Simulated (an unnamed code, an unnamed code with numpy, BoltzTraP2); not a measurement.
**Strain and the band edges of GeBr2 (invented, CdI2 type)**

Wanted: volume and shear deformation potentials of GeBr2 (invented, CdI2 type), with elastic constants from the same runs. The cell was relaxed beforehand at this level; its volume lies 1.4 % over that of the starting entry.

Calculated with the unnamed code; DFT LDA, scalar-relativistic, plane waves, PAW.

Most raw output is cut from this account.

### Step 1. The starting structure

It takes space group P-3m1 (No. 164, trigonal). Conventional cell: a = 3.921 Å, b = 3.921 Å, c = 6.110 Å, α = 90.00°, β = 90.00°, γ = 120.00°. Nearest to Ge lie 6 Br at 2.77 Å. Br has 3 Ge at 2.77 Å nearest. Farther neighbours and most contacts between anions are not listed.

### Step 2. Tighter thresholds

The runs that follow take small differences, which need a base closer to rest than an ordinary relaxation gives.

Contents of input.yaml:

```yaml
crystal:
  lattice:
    - [3.9209652486, 2.975e-07, 0.0]
    - [-1.960482882, 3.3956553638, 0.0]
    - [0.0, 0.0, 6.1098990797]
  atoms:
    - { symbol: Ge, position: [0.0, 0.0, 0.0] }
    - { symbol: Br, position: [0.3333333333, 0.6666666667, 0.2612869179] }
    - { symbol: Br, position: [0.6666666667, 0.3333333333, 0.7387130821] }
kpoints:
  mp_grid: { grid: [9, 9, 6] }
hamiltonian:
  xc: lda
scf:
  occupations: { method: fixed }
output:
  forces: true
  stress: true
  eigenvalues: true
relax:
  adjacent_minimum: "off"
  f_tol: 0.001
  max_steps: 60
  cell: { stress_tol: 0.01 }
```

On the command line:

```
$ dft run input.yaml --threads 2 --pin off --max-ram 5120MiB --backend cpu --events-out ev --progress --plain --runs-dir out
```

The job ended after 10 s (2 threads of Arm Neoverse V2, shared host; peak memory 0.38 GiB; 20 s of CPU time).

Little changed from the start: no atom moved by 0.005 Å and no cell edge by 0.1 %.

This step gave:

- free energy: -9605.0334 eV
- pressure: 0.001408 GPa
- energy per atom: -3201.6778 eV
- volume per atom: 27.13 Å³
- VBM k: 0, 0, -0.5
- CBM k: 0, 0, -0.5
- gap on the ground-state mesh: 1.855 eV
- direct gap on the ground-state mesh: 1.855 eV

### Step 3. Effective masses

The curvature is taken from levels at small steps around each extremum, in 13 directions and at two step lengths.

Contents of input.yaml:

```yaml
crystal:
  lattice:
    - [3.9212086955, 2.976e-07, 0.0]
    - [-1.9606046054, 3.3958661951, 0.0]
    - [0.0, 0.0, 6.111582158]
  atoms:
    - { symbol: Ge, position: [0.0, 0.0, 0.0] }
    - { symbol: Br, position: [0.3333333333, 0.6666666667, 0.2611577138] }
    - { symbol: Br, position: [0.6666666667, 0.3333333333, 0.7388422862] }
kpoints:
  mp_grid: { grid: [9, 9, 6] }
hamiltonian:
  xc: lda
scf:
  occupations: { method: gaussian, width: 0.01 }
  n_extra_bands: 9
output:
  eigenvalues: true
  eigenstates:
    kpoints:
      - [0.0, 0.0, -0.5]
      - [0.004992638, -0.002496319, -0.5]
      - [0.0, 0.004323751, -0.5]
      - [0.0, 0.0, -0.492218492]
      - [0.003530328, 0.001292189, -0.5]
      - [0.003530328, -0.004822518, -0.5]
      - [0.003530328, -0.001765164, -0.494497643]
      - [0.003530328, -0.001765164, -0.505502357]
      [... 204 more points cut here ...]
checkpoint:
  read: start.run
  write: ck
  compress: false
  write_wavefunctions: false
  write_every: 100000
```

The job ended after 8.8 s (2 threads; peak memory 0.42 GiB; 17 s of CPU time).

Numbers from this step:

| Quantity | Value |
| --- | --- |
| gap | 1.855 eV |
| least direct gap at the extrema | 1.855 eV |

Principal masses from central differences at 0.008 and 0.03 1/Å; none where several bands meet, where no mass tensor could be fitted or where the gap at the point is too small for a parabola. Band extrema:

```
      band  point      k1      k2    k3  valleys in the zone  degeneracy  E - E_VBM (eV)  direct gap there (eV)  m1 (m_e)  m2 (m_e)  m3 (m_e)  DOS mass of one valley (m_e)  conductivity mass (m_e)  non-parabolicity (1/eV)
conduction      A       0       0  -0.5                    1           1           1.855                  1.855     0.234     0.234     0.975                         0.377                    0.313                        -
conduction      M       0    -0.5     0                    3           1           2.712                  3.356         -         -         -                             -                        -                        -
   valence      A       0       0  -0.5                    1           1               0                  1.855     0.491      4.23      4.23                          2.06                     1.19                        -
   valence      H  0.3333  0.3333  -0.5                    2           1         -0.0369                   3.39     0.542     0.796     0.796                           0.7                    0.688                        -
```

The refined gap is 1.855 eV, within a few meV of the value on the ground-state mesh.

### Step 4. Strained cell: uniform, +0.5 %

Uniform scaling of the cell gives the volume potentials and the stiffness against it.

The cell differs from the one that the last finished run ended in (a 3.921 → 3.941 Å, b 3.921 → 3.941 Å, c 6.112 → 6.142 Å).

Contents of input.yaml:

```yaml
crystal:
  lattice:
    - [3.940814739, 2.99e-07, 0.0]
    - [-1.9704076285, 3.412845526, 0.0]
    - [0.0, 0.0, 6.1421400687]
  atoms:
    - { symbol: Ge, position: [0.0, 0.0, 0.0] }
    - { symbol: Br, position: [0.3333333333, 0.6666666667, 0.2611577138] }
    - { symbol: Br, position: [0.6666666667, 0.3333333333, 0.7388422862] }
kpoints:
  mp_grid: { grid: [6, 6, 4] }
hamiltonian:
  xc: lda
scf:
  occupations: { method: gaussian, width: 0.01 }
  n_extra_bands: 6
output:
  forces: true
  stress: true
  eigenvalues: true
  eigenstates: { kpoints: [[0.0, 0.0, 0.5], [0.0, 0.0, 0.5]] }
  write_potential: true
  volumetric_format: npy
relax:
  adjacent_minimum: "off"
  f_tol: 0.002
  max_steps: 30
```

It took 4.5 s on 2 threads; peak memory 0.34 GiB; 8.6 s of CPU time.

Step by step:

```
step  energy less that of the first step (eV)  largest force component (eV/Å)
   1                                   0.0000                          0.0780
   2                                  -0.0004                          0.0636
   3                                  -0.0011                          0.0008
   4                                  -0.0011                          0.0008
```

The run keeps the 12 symmetry operations that it works with, so distortions that break them were not tested.

The atoms that moved most (Å):

```
atom     dx     dy      dz  length
 Br3  0.000  0.000   0.014   0.014
 Br2  0.000  0.000  -0.014   0.014
```

The relaxed structure:

```xyz
3
Lattice="3.9408 0.0000 0.0000 -1.9704 3.4128 0.0000 0.0000 0.0000 6.1421" Properties=species:S:1:pos:R:3 pbc="T T T"
Ge    0.0000    0.0000    0.0000
Br    0.0000    2.2752    1.5898
Br    1.9704    1.1376    4.5523
```

From the run's Fermi level; bands 1 to 14 are filled. Levels at the listed points:

```
k1  k2   k3  band 12 (eV)  band 13 (eV)  band 14 (eV)  band 15 (eV)  band 16 (eV)  band 17 (eV)
 0   0  0.5        -2.451        -2.451       -0.9539        0.9377          2.27          2.27
 0   0  0.5        -2.451        -2.451       -0.9539        0.9377          2.27          2.27
```

The pressure is -0.33 GPa.

First to last step the energy falls by 0.001 eV; the largest move, 0.014 Å, is that of Br3 and 1 other atom alike.

### Step 5. Strained cell: uniform, -0.5 %

The opposite sign, so that central differences cancel the even orders.

The cell differs from the one that the last finished run ended in (a 3.941 → 3.902 Å, b 3.941 → 3.902 Å, c 6.142 → 6.081 Å).

Changes to input.yaml since step 4:

```diff
@@ -2,5 +2,5 @@
   lattice:
-    - [3.940814739, 2.99e-07, 0.0]
-    - [-1.9704076285, 3.412845526, 0.0]
-    - [0.0, 0.0, 6.1421400687]
+    - [3.901602652, 2.961e-07, 0.0]
+    - [-1.9508015824, 3.3788868641, 0.0]
+    - [0.0, 0.0, 6.0810242472]
   atoms:
```

Elapsed: 4.2 s, on 2 threads; peak memory 0.34 GiB.

Step by step:

```
step  energy less that of the first step (eV)  largest force component (eV/Å)
   1                                   0.0000                          0.0877
   2                                  -0.0001                          0.0830
   3                                  -0.0013                          0.0010
   4                                  -0.0013                          0.0010
```

The run keeps the 12 symmetry operations that it works with, so distortions that break them were not tested.

The atoms that moved most (Å):

```
atom     dx     dy      dz  length
 Br2  0.000  0.000   0.015   0.015
 Br3  0.000  0.000  -0.015   0.015
```

The relaxed structure:

```
Ge Br
1.0
     3.90160    0.00000    0.00000
    -1.95080    3.37889    0.00000
     0.00000    0.00000    6.08102
Ge Br
1 2
Direct
  0.00000 0.00000 0.00000
  0.33333 0.66667 0.26366
  0.66667 0.33333 0.73634
```

From the run's Fermi level; bands 1 to 14 are filled. Levels at the listed points:

```
k1  k2   k3  band 12 (eV)  band 13 (eV)  band 14 (eV)  band 15 (eV)  band 16 (eV)  band 17 (eV)
 0   0  0.5        -2.515        -2.515       -0.9075        0.9075         2.218         2.218
 0   0  0.5        -2.515        -2.515       -0.9075        0.9075         2.218         2.218
```

The pressure is 0.36 GPa.

From the first step to the last the energy fell by 0.001 eV, and the largest move was 0.015 Å (Br2 and 1 other atom alike).

### Step 6. Strained cell: along x, +0.5 %

A stretch along x gives the potentials and stresses for that axis.

The cell differs from the one that the last finished run ended in (a 3.902 → 3.941 Å, b 3.902 → 3.926 Å, c 6.081 → 6.112 Å).

Changes to input.yaml since step 5:

```diff
@@ -2,5 +2,5 @@
   lattice:
-    - [3.901602652, 2.961e-07, 0.0]
-    - [-1.9508015824, 3.3788868641, 0.0]
-    - [0.0, 0.0, 6.0810242472]
+    - [3.940814739, 2.976e-07, 0.0]
+    - [-1.9704076285, 3.3958661951, 0.0]
+    - [0.0, 0.0, 6.111582158]
   atoms:
```

The job ended after 8 s (2 threads; peak memory 0.36 GiB; 15 s of CPU time).

Step by step:

```
step  energy less that of the first step (eV)  largest force component (eV/Å)
   1                                   0.0000                          0.0204
   2                                  -0.0001                          0.0177
   3                                  -0.0001                          0.0008
   4                                  -0.0001                          0.0008
```

Forces are held to the 4 operations that the run works with; a distortion that breaks them can't arise in this run.

The relaxed structure:

```xyz
3
Lattice="3.9408 0.0000 0.0000 -1.9704 3.3959 0.0000 0.0000 0.0000 6.1116" Properties=species:S:1:pos:R:3 pbc="T T T"
Ge    0.0000    0.0000    0.0000
Br    0.0000    2.2672    1.5923
Br    1.9704    1.1286    4.5193
```

From the run's Fermi level; bands 1 to 14 are filled. Levels at the listed points:

```
k1  k2   k3  band 12 (eV)  band 13 (eV)  band 14 (eV)  band 15 (eV)  band 16 (eV)  band 17 (eV)
 0   0  0.5        -2.474        -2.455       -0.9313        0.9313         2.248         2.268
 0   0  0.5        -2.474        -2.455       -0.9313        0.9313         2.248         2.268
```

### Step 7. Strained cell: along x, -0.5 %

The same strain reversed: the difference of the two runs gives the linear term.

The cell differs from the one that the last finished run ended in (a 3.941 → 3.902 Å, b 3.926 → 3.916 Å, γ 120.1 → 119.9°).

Changes to input.yaml since step 6:

```diff
@@ -2,4 +2,4 @@
   lattice:
-    - [3.940814739, 2.976e-07, 0.0]
-    - [-1.9704076285, 3.3958661951, 0.0]
+    - [3.901602652, 2.976e-07, 0.0]
+    - [-1.9508015824, 3.3958661951, 0.0]
     - [0.0, 0.0, 6.111582158]
```

Run time: 7.9 s. Hardware: 2 threads; peak memory 0.36 GiB.

Relaxation path:

```
step  energy less that of the first step (eV)  largest force component (eV/Å)
   1                                   0.0000                          0.0276
   2                                  -0.0001                          0.0246
   3                                  -0.0002                          0.0011
   4                                  -0.0002                          0.0011
```

The run keeps the 4 symmetry operations that it works with, so distortions that break them were not tested.

The relaxed structure:

```cif
data_structure
_symmetry_space_group_name_H-M 'P 1'
_symmetry_Int_Tables_number 1
_cell_length_a 3.9016
_cell_length_b 3.9163
_cell_length_c 6.1116
_cell_angle_alpha 90.000
_cell_angle_beta 90.000
_cell_angle_gamma 119.876
_cell_volume 80.97
loop_
_atom_site_label
_atom_site_type_symbol
_atom_site_fract_x
_atom_site_fract_y
_atom_site_fract_z
_atom_site_occupancy
Ge1 Ge 0.00000 0.00000 0.00000 1
Br2 Br 0.33285 0.66570 0.26197 1
Br3 Br 0.66715 0.33430 0.73803 1
```

From the run's Fermi level; bands 1 to 14 are filled. Levels at the listed points:

```
k1  k2   k3  band 12 (eV)  band 13 (eV)  band 14 (eV)  band 15 (eV)  band 16 (eV)  band 17 (eV)
 0   0  0.5        -2.502        -2.482        -0.922         0.922         2.231         2.251
 0   0  0.5        -2.502        -2.482        -0.922         0.922         2.231         2.251
```

From the first step to the last the energy fell by 0.000 eV, and the largest move was 0.006 Å (Br2 and 1 other atom alike).

### Step 8. Strained cell: along z, +0.5 %

A stretch along z gives the potentials and stresses for that axis.

The cell differs from the one that the last finished run ended in (a 3.902 → 3.921 Å, c 6.112 → 6.142 Å; other edges change by under 0.2 %).

Changes to input.yaml since step 7:

```diff
@@ -2,5 +2,5 @@
   lattice:
-    - [3.901602652, 2.976e-07, 0.0]
-    - [-1.9508015824, 3.3958661951, 0.0]
-    - [0.0, 0.0, 6.111582158]
+    - [3.9212086955, 2.976e-07, 0.0]
+    - [-1.9606046054, 3.3958661951, 0.0]
+    - [0.0, 0.0, 6.1421400687]
   atoms:
```

Elapsed: 4.7 s, on 2 threads; peak memory 0.34 GiB.

From the run's Fermi level; bands 1 to 14 are filled. Levels at the listed points:

```
k1  k2   k3  band 12 (eV)  band 13 (eV)  band 14 (eV)  band 15 (eV)  band 16 (eV)  band 17 (eV)
 0   0  0.5         -2.47         -2.47       -0.9368        0.9368         2.262         2.262
 0   0  0.5         -2.47         -2.47       -0.9368        0.9368         2.262         2.262
```

### Step 9. Strained cell: along z, -0.5 %

The cell differs from the one that the last finished run ended in (c 6.142 → 6.081 Å).

Changes to input.yaml since step 8:

```diff
@@ -4,3 +4,3 @@
     - [-1.9606046054, 3.3958661951, 0.0]
-    - [0.0, 0.0, 6.1421400687]
+    - [0.0, 0.0, 6.0810242472]
   atoms:
```

Wall time 4.4 s (2 threads); peak memory 0.33 GiB; 8.4 s of CPU time.

From the run's Fermi level; bands 1 to 14 are filled. Levels at the listed points:

```
k1  k2   k3  band 12 (eV)  band 13 (eV)  band 14 (eV)  band 15 (eV)  band 16 (eV)  band 17 (eV)
 0   0  0.5        -2.487        -2.487       -0.9169        0.9169         2.236         2.236
 0   0  0.5        -2.487        -2.487       -0.9169        0.9169         2.236         2.236
```

### Step 10. Deformation potentials

Levels of different cells share no zero. Differences between bands need none; single edges are taken against the potential at the nuclei and a deep semicore band.

This step: DFT LDA, scalar-relativistic, plane waves, PAW (unnamed code with numpy post-processing).

This step gave:

```
conduction volume potential             : -1.591 eV, from the deepest semicore band
valence volume potential                : -4.145 eV, from the deepest semicore band
longitudinal constants                  : 50.8, 50.8, 26.5 GPa, along x, y and z of the run's Cartesian frame, ions relaxed
modulus for uniform scaling (Voigt)     : 23 GPa
bulk modulus                            : 20.6 GPa
volume deformation potential of the gap : 2.554 eV, dE_gap/dlnV
pressure coefficient of the gap         : -150.5 meV/GPa
```

Central differences at +-0.005; hydro per unit volume strain; mean over a degenerate set; potential at the nuclei: smooth potential under a Gaussian of 0.2 Å, mean over atoms; neither reference gives absolute potentials. Deformation, by row:

```
strain        band  point  kx (Å⁻¹)  ky (Å⁻¹)  kz (Å⁻¹)  dE/d(strain), from the electrostatic potential at the nuclei (eV)  the same from the deepest semicore band (eV)  lowest branch less the mean (eV)  highest branch less the mean (eV)
 hydro  conduction      A         0         0    -0.514                                                             -2.771                                        -1.591                                 -                                  -
 hydro     valence      A         0         0    -0.514                                                             -5.326                                        -4.145                                 -                                  -
    xx  conduction      A         0         0    -0.514                                                             -4.437                                        -3.035                                 -                                  -
    xx     valence      A         0         0    -0.514                                                             -6.301                                        -4.899                                 -                                  -
    zz  conduction      A         0         0    -0.514                                                              0.529                                         1.242                                 -                                  -
    zz     valence      A         0         0    -0.514                                                             -3.443                                         -2.73                                 -                                  -
```

One per cent more volume, by uniform scaling, moves the gap of 1.85 eV by +26 meV.

### Step 11. Outcome

```json
{"conduction volume potential": "-1.591 eV, from the deepest semicore band", "valence volume potential": "-4.145 eV, from the deepest semicore band", "longitudinal constants": "50.8, 50.8, 26.5 GPa, along x, y and z of the run's Cartesian frame, ions relaxed", "modulus for uniform scaling (Voigt)": "23 GPa", "bulk modulus": "20.6 GPa", "volume deformation potential of the gap": "2.554 eV, dE_gap/dlnV", "pressure coefficient of the gap": "-150.5 meV/GPa"}
```

What this shows: The gap changes by 2.55 eV per unit of uniform volume strain, and by -150 meV per GPa of hydrostatic pressure. Uniform shrinking of the cell narrows the gap. Pressure strains the axes unevenly, so the pressure coefficient follows from the strain along each axis and is not the volume potential over the bulk modulus. Differences between bands need no reference. Shifts of a single edge depend on the reference, and neither one used here is absolute. Spin–orbit coupling is left out, which can shift and split bands of the heavier elements. The structure was built on a prototype and is not known to exist; its stability against other structures was not tested. If the crystal is layered, the relaxed spacing and all that follows from it lack the dispersion forces that bind the layers. Below cubic symmetry pressure strains the axes unequally, so the pressure coefficient is built from the potentials along the axes and differs from −a/B.

[Launcher and loader lines and one remark on files are left out of these logs.]

[Logs are printed without paths, hosts, clocks, repeated set-up lines and the standing remarks that a program may print on its own settings, such as how far it seeks lower states.]

[Hosts, paths, dates, database ids (printed as entryN), source tags and the programs' standing remarks are cut or masked in the printed files.]
